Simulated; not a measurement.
# GaH3 (model cell, started as ReO3 type): a soft mode frozen in, part 2 of 2

Wanted: the energy along a soft mode of GaH3 (model cell, started as ReO3 type) and the structure at the end.

DFT LDA, scalar-relativistic, plane waves, PAW.

So far, highest frequency on the path or at a solved wavevector (cm⁻¹): step 2 (the dispersion) 1836. Also lowest frequency on the path (cm⁻¹): step 2 -121.

The structure was built from a prototype and need not be the compound's stable phase.

### 6. Relaxing from the distorted cell

Starting from the lowest point found, all atoms and the cell are let go, so that strain and other modes of the same symmetry can join in.

input.yaml reads:

```yaml
crystal:
  lattice:
    - [-3.4375096482, 0.0, 0.0]
    - [0.0, -3.4375096482, -3.4375096482]
    - [0.0, -3.4375096482, 3.4375096482]
  atoms:
    - { symbol: Ga, position: [0.0, 0.0, 0.0] }
    - { symbol: Ga, position: [0.0, 0.5, 0.5] }
    - { symbol: H, position: [0.5, 0.0, 0.0] }
    - { symbol: H, position: [0.5, 0.5, 0.5] }
    - { symbol: H, position: [1.0, 0.2180000898, 0.2819999102] }
    - { symbol: H, position: [1.0, 0.7819999102, 0.7180000898] }
    - { symbol: H, position: [0.0, 0.2819999102, 0.7819999102] }
    - { symbol: H, position: [0.0, 0.7180000898, 0.2180000898] }
kpoints:
  mp_grid: { grid: [10, 6, 6] }
hamiltonian:
  xc: lda
scf:
  occupations: { method: methfessel_paxton, width: 0.15 }
output:
  forces: true
  stress: true
  eigenvalues: true
relax:
  adjacent_minimum: "off"
  f_tol: 0.002
  max_steps: 120
  cell: { stress_tol: 0.03 }
```

Launch:

```sh
$ dft run input.yaml --threads 4 --pin off --max-ram 7168MiB --backend cpu --events-out ev --progress --plain --runs-dir out
```

Numbers of over 12 decimals in the logs are rounded to 6 here.

The program printed:

```text
[...]
Crystal: 8 atoms, lattice volume = 81.238 Å³
Basis set: ecut = 420 eV, 1535 PW (Γ)
Bands: 24, of which v1, the nominal top of the filled ones, is band 16 counted from 1 (15 counted from 0)
Symmetry: 16 space group operations
[...]
k-points: 60 of 360
[...]
SCF iter   1: F=—  HF=-7505.797534 eV  |F-HF|=—  |Δ(HF+E_count)|=         —  Δρ=1.63e-2  dr2=1.27e-1  ethr=1.77e-3  ⟨swp⟩=5.2  Hψ=6175  notcnv=0  defer=11
[...]
SCF iter   7: F=-7505.755229 eV  HF=-7505.755229 eV  |F-HF|=2.08e-10  |Δ(HF+E_count)|=   2.98e-8  S|Δr|=    0.00e0  Δρ=6.54e-7  dr2=1.97e-10  ethr=2.88e-10  ⟨swp⟩=2.9  Hψ=4348  notcnv=0
SCF 1 converged in 7 iterations: F = -7505.755229 eV  dr2 = 1.97e-10
[...]
relax step   1: F+E_penalty+E_count = -7505.75522898 eV  Δ(F+E_penalty+E_count) = +0.000e0 eV  max|allowed force component| = 2.770e-3 eV/Å  Δτ_max = 0.0000 Å  P = -1.017 GPa  Ω = 81.238 Å³  (7 SCF iters, dr2 threshold 1.00e-7 eV, accepted)
Crystal: 8 atoms, lattice volume = 80.025 Å³
[...]
SCF iter   5: F=-7505.762865 eV  HF=-7505.762865 eV  |F-HF|=1.95e-9  |Δ(HF+E_count)|=   8.01e-7  S|Δr|=    0.00e0  Δρ=3.06e-6  dr2=5.95e-9  ethr=2.13e-9  ⟨swp⟩=5.0  Hψ=5902  notcnv=0
SCF 2 converged in 5 iterations: F = -7505.762865 eV  dr2 = 5.95e-9
relax step   2: F+E_penalty+E_count = -7505.76286484 eV  Δ(F+E_penalty+E_count) = -7.636e-3 eV  max|allowed force component| = 1.546e-2 eV/Å  Δτ_max = 0.0120 Å  P = -0.198 GPa  Ω = 80.025 Å³  energy of the carried Pulay correction = +1.049e-3 eV  (5 SCF iters, dr2 threshold 8.00e-7 eV, accepted)
Crystal: 8 atoms, lattice volume = 79.165 Å³
Basis set: ecut = 420 eV, 1519 PW (Γ)
[...]
SCF iter   5: F=-7505.767737 eV  HF=-7505.767737 eV  |F-HF|=6.30e-8  |Δ(HF+E_count)|=   7.06e-6  S|Δr|=    0.00e0  Δρ=1.02e-5  dr2=7.71e-8  ethr=9.58e-10  ⟨swp⟩=3.8  Hψ=6314  notcnv=0
SCF 3 converged in 5 iterations: F = -7505.767737 eV  dr2 = 7.71e-8
[...]
relax step   3: F+E_penalty+E_count = -7505.76773681 eV  Δ(F+E_penalty+E_count) = -4.872e-3 eV  max|allowed force component| = 2.952e-2 eV/Å  Δτ_max = 0.0401 Å  P = +0.110 GPa  Ω = 79.165 Å³  energy of the carried Pulay correction = +1.803e-3 eV  (5 SCF iters, dr2 threshold 3.06e-7 eV, accepted)
[... from here on, the SCF cycles and remarks between the steps are left out ...]
relax step   4: F+E_penalty+E_count = -7505.80197211 eV  Δ(F+E_penalty+E_count) = -3.424e-2 eV  max|allowed force component| = 4.956e-2 eV/Å  Δτ_max = 0.1954 Å  P = -0.082 GPa  Ω = 76.235 Å³  energy of the carried Pulay correction = +4.432e-3 eV  (7 SCF iters, dr2 threshold 5.45e-8 eV, accepted)
relax step   5: F+E_penalty+E_count = -7505.79569632 eV  Δ(F+E_penalty+E_count) = +6.276e-3 eV  max|allowed force component| = 1.279e-1 eV/Å  Δτ_max = 0.1956 Å  P = -0.732 GPa  Ω = 73.368 Å³  energy of the carried Pulay correction = +7.101e-3 eV  (6 SCF iters, dr2 threshold 4.43e-7 eV, rejected (line search))
relax step   6: F+E_penalty+E_count = -7505.81141587 eV  Δ(F+E_penalty+E_count) = -9.444e-3 eV  max|allowed force component| = 1.980e-2 eV/Å  Δτ_max = 0.0619 Å  P = -0.071 GPa  Ω = 75.080 Å³  energy of the carried Pulay correction = +5.496e-3 eV  (8 SCF iters, accepted)
relax step   7: F+E_penalty+E_count = -7505.81341913 eV  Δ(F+E_penalty+E_count) = -2.003e-3 eV  max|allowed force component| = 4.253e-3 eV/Å  Δτ_max = 0.0293 Å  P = +0.003 GPa  Ω = 74.447 Å³  energy of the carried Pulay correction = +6.086e-3 eV  (6 SCF iters, dr2 threshold 8.46e-8 eV, accepted)
relax step   8: F+E_penalty+E_count = -7505.81354790 eV  Δ(F+E_penalty+E_count) = -1.288e-4 eV  max|allowed force component| = 4.620e-4 eV/Å  Δτ_max = 0.0051 Å  P = -0.001 GPa  Ω = 74.355 Å³  energy of the carried Pulay correction = +6.171e-3 eV  (6 SCF iters, dr2 threshold 1.13e-9 eV, accepted)
relax step   9: F+E_penalty+E_count = -7505.80887373 eV  Δ(F+E_penalty+E_count) = +4.674e-3 eV  max|allowed force component| = 1.465e-4 eV/Å  Δτ_max = 0.0000 Å  P = -0.053 GPa  Ω = 74.355 Å³  stress off target by 6.69e-2 GPa  SCF on the basis re-selected at this cell (its energy is not comparable with the rows above)  (7 SCF iters)
relax step  10: F+E_penalty+E_count = -7505.80902407 eV  Δ(F+E_penalty+E_count) = -1.503e-4 eV  max|allowed force component| = 2.036e-4 eV/Å  Δτ_max = 0.0036 Å  P = +0.007 GPa  Ω = 74.222 Å³  energy of the carried Pulay correction = +1.247e-4 eV  (6 SCF iters, dr2 threshold 1.12e-8 eV, accepted)
[...]
SCF iter   5: F=-7505.808918 eV  HF=-7505.808918 eV  |F-HF|=2.73e-12  |Δ(HF+E_count)|=  3.73e-11  S|Δr|=    0.00e0  Δρ=7.75e-8  dr2=2.85e-12  ethr=1.00e-12  ⟨swp⟩=5.4  Hψ=5539  notcnv=0
SCF 11 converged in 5 iterations: F = -7505.808918 eV  dr2 = 2.85e-12
relax step  11: F+E_penalty+E_count = -7505.80891844 eV  Δ(F+E_penalty+E_count) = +1.056e-4 eV  max|allowed force component| = 1.851e-4 eV/Å  Δτ_max = 0.0000 Å  P = +0.006 GPa  Ω = 74.222 Å³  stress off target by 9.55e-3 GPa  SCF on the basis re-selected at this cell (its energy is not comparable with the rows above)  (5 SCF iters)
[...]
SCF converged after 5 iterations
[...]
Free energy (F): -7505.808918 eV
[...]
Internal energy: -7505.804381 eV  (E = F + TS)
E sigma→0 (E₀):  -7505.807784 eV
Entropy (-TS):   -0.004538 eV (-0.567 meV/atom)
Fermi energy:    3.600958 eV
[...]
--- Forces (eV/Å), atoms counted from 1 ---
  atom   1  Ga     0.00000000     0.00000000     0.00000000
  atom   2  Ga     0.00000000     0.00000000     0.00000000
  atom   3  H      0.00000000     0.00000000     0.00000000
  atom   4  H     -0.00000000    -0.00000000     0.00000000
  atom   5  H     -0.00000000     0.00000000     0.00018506
  atom   6  H      0.00000000    -0.00000000    -0.00018506
  atom   7  H     -0.00000000    -0.00018506    -0.00000000
  atom   8  H      0.00000000     0.00018506     0.00000000
  max |Σ_I F_I| component: 1.08e-19 eV/Å
--- Stress (GPa, compression-positive) ---
        0.000051      -0.000000       0.000000
       -0.000000       0.009552      -0.000000
        0.000000      -0.000000       0.009552
  P = ⅓ Tr σ = 0.0064 GPa (0.064 kbar)
--- Band table (eV; the first three rows and the last of 60) ---
  k-point 0: bands = [... 12 lower, -0.8912, -0.8912, 2.4440, 3.5186, 7.1353, 7.5051, 7.5051, 9.2411, ... 4 higher]
  k-point 1: bands = [... 12 lower, -0.7028, -0.3240, 2.3734, 3.2252, 7.2681, 7.2936, 7.3855, 9.3747, ... 4 higher]
  k-point 2: bands = [... 12 lower, -0.1712, 0.4372, 1.8746, 2.4957, 7.4205, 7.7516, 7.8332, 9.1800, ... 4 higher]
  k-point 59: bands = [... 12 lower, -1.7982, -1.7982, -1.2719, -1.2719, 7.0042, 7.0042, 9.4814, 9.4814, ... 4 higher]
--- Relaxed structure (9 steps of the walk, 8 accepted, 2 SCFs on fresh bases) ---
  F+E_penalty+E_count = -7505.80891844 eV   max|allowed force component| = 1.851e-4 eV/Å   (the final SCF, on the basis selected at the relaxed cell)
  cell:  # Å, volume = 74.2221 Å³
    - [-3.441073, 0, 0]
    - [0, -3.284011, -3.284011]
    - [0, -3.284011, 3.284011]
  atoms:
    - { symbol: Ga, position: [0, -6.308067662025214e-19, 3.3117355225632377e-19] }
    - { symbol: Ga, position: [0, 0.5, 0.5] }
    - { symbol: H, position: [0.500000, -6.308067662025213e-19, 3.311735522563237e-19] }
    - { symbol: H, position: [0.500000, 0.5, 0.5] }
    - { symbol: H, position: [1.000000, 0.167472, 0.332528] }
    - { symbol: H, position: [1.000000, 0.832528, 0.667472] }
    - { symbol: H, position: [0, 0.332528, 0.832528] }
    - { symbol: H, position: [0, 0.667472, 0.167472] }
```

The job ended after 16 s (4 threads of Arm Neoverse V2, shared host; peak memory 0.43 GiB; 62 s of CPU time).

Step by step:

```
step  energy less that of the first step (eV)  largest force component (eV/Å)  pressure (GPa)  volume (Å³)
   1                                   0.0000                          0.0028           -1.02        81.24
   2                                  -0.0076                          0.0155           -0.20        80.03
   3                                  -0.0125                          0.0295            0.11        79.17
   4                                  -0.0467                          0.0496           -0.08        76.24
   5                                  -0.0405                          0.1279           -0.73        73.37
   6                                  -0.0562                          0.0198           -0.07        75.08
   7                                  -0.0582                          0.0043            0.00        74.45
   8                                  -0.0583                          0.0005            0.00        74.36
  9*                                  -0.0536                          0.0001           -0.05        74.36
  10                                  -0.0538                          0.0002            0.01        74.22
 11*                                  -0.0537                          0.0002            0.01        74.22
```

Relaxation steps marked * repeat the geometry before them on a plane-wave basis chosen anew for their cell, so energy and pressure can jump there. Relaxation step 5 was tried and not accepted.

The run keeps the 16 symmetry operations that it works with, so distortions that break them were not tested.

```csv
cell as run,before,after,change
a (Å),3.438,3.441,+0.1 %
b (Å),4.861,4.644,-4.5 %
c (Å),4.861,4.644,-4.5 %
volume (Å³/atom),10.15,9.28,-8.6 %
```

The atoms that moved most (Å, as changes of fractional coordinates times the final cell):

| atom | dx | dy | dz | length |
| --- | --- | --- | --- | --- |
| H8 | 0.000 | 0.332 | 0.000 | 0.332 |
| H5 | 0.000 | 0.000 | 0.332 | 0.332 |
| H6 | 0.000 | 0.000 | -0.332 | 0.332 |
| H7 | 0.000 | -0.332 | 0.000 | 0.332 |

Numbers from this step:

```
pressure        : 0.006385 GPa
volume per atom : 9.278 Å³
```

The distorted start has space group P4/mbm; the relaxation ends in P4/mbm.

### 7. The new phase in its own primitive cell

The relaxed structure is symmetrised, reduced to its primitive cell and relaxed tightly, as its phonons need.

input.yaml reads:

```yaml
crystal:
  lattice:
    - [4.6442928241, 0.0, 0.0]
    - [0.0, 4.6442928241, 0.0]
    - [0.0, 0.0, 3.4410725499]
  atoms:
    - { symbol: Ga, position: [0.0, 0.0, 0.0] }
    - { symbol: Ga, position: [0.5, 0.5, 0.0] }
    - { symbol: H, position: [0.0, 0.0, 0.5] }
    - { symbol: H, position: [0.5, 0.5, 0.5] }
    - { symbol: H, position: [0.167471587, 0.332528413, 0.0] }
    - { symbol: H, position: [0.832528413, 0.667471587, 0.0] }
    - { symbol: H, position: [0.332528413, 0.832528413, 0.0] }
    - { symbol: H, position: [0.667471587, 0.167471587, 0.0] }
kpoints:
  mp_grid: { grid: [8, 8, 10] }
hamiltonian:
  xc: lda
scf:
  occupations: { method: methfessel_paxton, width: 0.15 }
output:
  forces: true
  stress: true
  eigenvalues: true
relax:
  adjacent_minimum: "off"
  f_tol: 0.001
  max_steps: 60
  cell: { stress_tol: 0.01 }
```

The program printed:

```text
[...]
Crystal: 8 atoms, lattice volume = 74.222 Å³
Basis set: ecut = 420 eV, 1451 PW (Γ)
Bands: 24, of which v1, the nominal top of the filled ones, is band 16 counted from 1 (15 counted from 0)
Symmetry: 16 space group operations
[...]
k-points: 90 of 640
[...]
- [0, 4.642199, 0.0]
    - [0.0, 0.0, 3.441339]
  atoms:
    - { symbol: Ga, position: [0, 0, 0.0] }
    - { symbol: Ga, position: [0.500000, 0.500000, 0.0] }
    - { symbol: H, position: [0, 0, 0.500000] }
    - { symbol: H, position: [0.500000, 0.500000, 0.500000] }
    - { symbol: H, position: [0.166914, 0.333086, 0.0] }
    - { symbol: H, position: [0.833086, 0.666914, 0.0] }
    - { symbol: H, position: [0.333086, 0.833086, 0.0] }
    - { symbol: H, position: [0.666914, 0.166914, 0.0] }
[key lines of the parts left out:]
SCF converged after 5 iterations
Free energy (F): -7505.809891 eV
Fermi energy:    3.612529 eV
P = ⅓ Tr σ = -0.0018 GPa (-0.018 kbar)
```

Elapsed: 7.8 s, on 4 threads; peak memory 0.45 GiB; 29 s of CPU time.

Little changed from the start: no atom moved by 0.005 Å and no cell edge by 0.1 %.

Numbers from this step:

- pressure: -0.001785 GPa
- volume per atom: 9.270 Å³

The largest force component left is 0.056 meV/Å and the pressure is -0.002 GPa, within the tolerances set. The cell now holds 9.27 Å³/atom.

### 8. Modes of the new phase, k-mesh 8×8×10

A relaxed structure may still be a saddle point, so its zone-centre modes are computed. No field response is asked, since the mesh shows no gap.

input.yaml reads:

```yaml
crystal:
  lattice:
    - [4.6421991451, 0.0, 0.0]
    - [0.0, 4.6421991451, 0.0]
    - [0.0, 0.0, 3.4413385079]
  atoms:
    - { symbol: Ga, position: [0.0, 0.0, 0.0] }
    - { symbol: Ga, position: [0.5, 0.5, 0.0] }
    - { symbol: H, position: [0.0, 0.0, 0.5] }
    - { symbol: H, position: [0.5, 0.5, 0.5] }
    - { symbol: H, position: [0.1669141345, 0.3330858655, 0.0] }
    - { symbol: H, position: [0.8330858655, 0.6669141345, 0.0] }
    - { symbol: H, position: [0.3330858655, 0.8330858655, 0.0] }
    - { symbol: H, position: [0.6669141345, 0.1669141345, 0.0] }
kpoints:
  mp_grid: { grid: [8, 8, 10] }
hamiltonian:
  xc: lda
scf:
  occupations: { method: methfessel_paxton, width: 0.15 }
output:
  eigenvalues: true
phonons:
  method: dfpt
```

The program printed:

```text
zone centre: on kpoints.mp_grid the ground state, and the responses unless they are solved on pairs of k-points, stand on 204 of the mesh's 640 k-points, reduced under 2 symmetry operations, with k and −k counted as one. Each operation leaves every solved displacement unchanged or reverses it
[...]
Crystal: 8 atoms, lattice volume = 74.161 Å³
Basis set: ecut = 420 eV, 1451 PW (Γ), exchange–correlation on 64×64×48 points (8 copies of the dense FFT grid, shifted against one another)
Bands: 24, of which v1, the nominal top of the filled ones, is band 16 counted from 1 (15 counted from 0)
Symmetry: 16 space group operations
k-points: 204 of 640 (irreducible under 2 space group operations, time reversal used)
[...]
SCF iter   1: F=—  HF=-7505.845482 eV  |F-HF|=—  |Δ(HF+E_count)|=         —  Δρ=1.56e-2  dr2=1.03e-1  ethr=1.77e-3  ⟨swp⟩=5.1  Hψ=20411  notcnv=0  defer=30
[...]
SCF iter   7: F=-7505.809891 eV  HF=-7505.809891 eV  |F-HF|=3.64e-12  |Δ(HF+E_count)|=    0.00e0  S|Δr|=    0.00e0  Δρ=3.09e-8  dr2=5.27e-13  ethr=1.00e-12  ⟨swp⟩=10.2  Hψ=24568  notcnv=0
SCF 1 converged in 7 iterations: F = -7505.809891 eV  dr2 = 5.27e-13
[...]
DFPT response loops at Γ: preconditioner auto → Kerker (q_TF=auto, 2.372 Å⁻¹) (partly filled bands, converged f_vac=0.074); β = 1.00, the filter's whole step (`scf.mixing.beta` (0.50) is not read by the response loops under this deck's `scf.mixing.preconditioner`; to damp them name `kerker` or `kerker_dos`, under which they read `scf.mixing.beta`, and type it under 1.00, their step now; both keys bind the ground state too); Broyden in place of MSR1
SCF converged after 7 iterations
[...]
Free energy (F): -7505.809891 eV
[...]
Internal energy: -7505.809484 eV  (E = F + TS)
E sigma→0 (E₀):  -7505.809790 eV
Entropy (-TS):   -0.000408 eV (-0.051 meV/atom)
Fermi energy:    3.612529 eV
[...]
--- Band table (eV; the first three rows and the last of 204) ---
  k-point 0: bands = [... 12 lower, -0.8764, -0.8764, 2.4343, 3.5188, 7.1380, 7.5128, 7.5128, 9.2716, ... 4 higher]
  k-point 1: bands = [... 12 lower, -0.8225, -0.8225, 2.4811, 2.6887, 7.5173, 7.5998, 7.5998, 7.6734, ... 4 higher]
  k-point 2: bands = [... 12 lower, -0.6762, -0.6762, 1.1237, 2.6089, 5.3658, 7.8453, 7.8453, 8.4893, ... 4 higher]
  k-point 203: bands = [... 12 lower, -1.7977, -1.7977, -1.2662, -1.2662, 7.0082, 7.0082, 9.4919, 9.4919, ... 4 higher]
--- Phonons (Γ-DFPT): 6 representative perturbations + reference, on 204 of 640 k-points (Σ response iterations 22) ---
  k mesh reduced under 2 symmetry operations, with k and −k counted as one. Each operation leaves every solved displacement unchanged or reverses it
  ASR residual: 2.021e-5 → 0.000e0 eV/Å²; symmetrization residual: 5.183e-6 eV/Å²
  ASR residual per site (eV/Å²): 1.48e-5 1.48e-5 2.02e-5 2.02e-5 2.93e-6 2.93e-6 2.93e-6 2.93e-6
  Γ frequencies (cm⁻¹): 0.00 0.00 0.00 71.83 131.91 131.91 344.19 412.88 412.88 528.95 586.95 586.95 638.97 638.97 670.85 731.56 731.56 903.72 1129.12 1560.82 1560.82 1638.56 1657.84 1659.33
  non-analytic LO–TO correction: not included (Born effective charges unavailable; polar crystals: no LO–TO splitting at Γ)
```

It took 44 s on 4 threads; peak memory 1.2 GiB.

This step gave:

| Item | Value |
| --- | --- |
| sum-rule residual before enforcement | 2.02e-5 eV/Å² |
| point group | 4/mmm |
| highest optical mode at the zone centre (no LO-TO term) | 1659 cm⁻¹ |
| lowest optical zone-centre mode | 71.83 cm⁻¹ |

Patterns of degenerate modes are one choice out of their space. The modes at Γ (shares of kinetic energy by element, %):

```
mode  frequency (cm⁻¹)  symmetry  Ga %  H %
   1               0.0  acoustic    96    4
   2               0.0  acoustic    96    4
   3               0.0  acoustic    96    4
   4              71.8       A1u   100    0
   5             131.9        Eu    92    8
   6             131.9        Eu    92    8
   7             344.2       A2u     4   96
   8             412.9        Eu     3   97
   9             412.9        Eu     3   97
  10             529.0       B1u     0  100
  11             587.0        Eu     3   97
  12             587.0        Eu     3   97
  13             639.0        Eg     0  100
  14             639.0        Eg     0  100
  15             670.9       A1g     0  100
  16             731.6        Eu     5   95
  17             731.6        Eu     5   95
  18             903.7       B2g     0  100
  19            1129.1       B1g     0  100
  20            1560.8        Eu     1   99
  21            1560.8        Eu     1   99
  22            1638.6       A1u     0  100
  23            1657.8       A2u     1   99
  24            1659.3       A2g     0  100
```

Displacements in mode 4 (71.8 cm⁻¹), the largest set to 1:
```
Ga1  0.00  0.00 -1.00
Ga2  0.00  0.00  1.00
H3   0.00  0.00 -0.57
H4   0.00  0.00  0.57
H5   0.00  0.00  0.00
H6   0.00  0.00  0.00
H7   0.00  0.00  0.00
H8   0.00  0.00  0.00
```

Displacements in mode 18 (903.7 cm⁻¹), the largest set to 1:
```
Ga1  0.00  0.00  0.00
Ga2  0.00  0.00  0.00
H3   0.00  0.00  0.00
H4   0.00  0.00  0.00
H5  -1.00  1.00  0.00
H6   1.00 -1.00  0.00
H7  -1.00 -1.00  0.00
H8   1.00  1.00  0.00
```

Before it was imposed, the acoustic sum rule was missed by 2.0e-5 eV/Å². Small misses are needed for a sound result but don't prove that mesh and cutoff are converged. The lowest optical mode is real, 71.8 cm⁻¹.

### 9. Summary of results

| Item | Value |
| --- | --- |
| unstable mode of the parent | q = (0, -0.5, -0.5), 121i cm⁻¹ |
| depth at the lowest point sampled | 0.455 meV/atom |
| largest atomic shift at that point | 0.22 Å |
| space group reached (within 0.01 Å) | P4/mbm |
| energy gained over the parent (first relaxation, on the mesh of the frozen mode) | 7.02 meV/atom |
| volume per atom, phase reached | 9.27 Å³ |
| lowest optical zone-centre mode, phase reached | 71.8 cm⁻¹ |
| highest optical mode at the zone centre (no LO-TO term), phase reached | 1659 cm⁻¹ |

**Reading.** Along this mode the structure falls into P4/mbm, 7.02 meV/atom below the parent. At the parent's cell the well is 0.455 meV/atom deep on the steps tried, with its lowest point at a shift of 0.22 Å. Relaxing atoms and cell changes the gain by +6.57 meV/atom against the lowest step (energies at zero smearing). Most of the total comes from this relaxation. The new phase has no imaginary mode at the zone centre of its cell; other wavevectors were not checked. How so shallow a well moves with the k mesh was not tested. Of the 4 patterns followed to their end from this parent, this one ends 3.69 meV/atom above the lowest, Imma. Each path keeps the symmetry of its pattern, so a lower phase may lie along a pattern not tried. The q mesh stands for a supercell only 6.9 Å across, so branches between the solved wavevectors are rough. With no gap, or one that is small against the smearing, the frequencies hang on the k mesh and the smearing, most of all near Kohn anomalies. The starting cell was built on a prototype and not taken from a measurement, so the phase need not exist.

[Logs are printed without paths, hosts, clocks, repeated set-up lines and the standing remarks that a program may print on its own settings, such as how far it seeks lower states.]

[Hosts, paths, dates, database ids (printed as entryN), source tags and the programs' standing remarks are cut or masked in the printed files.]
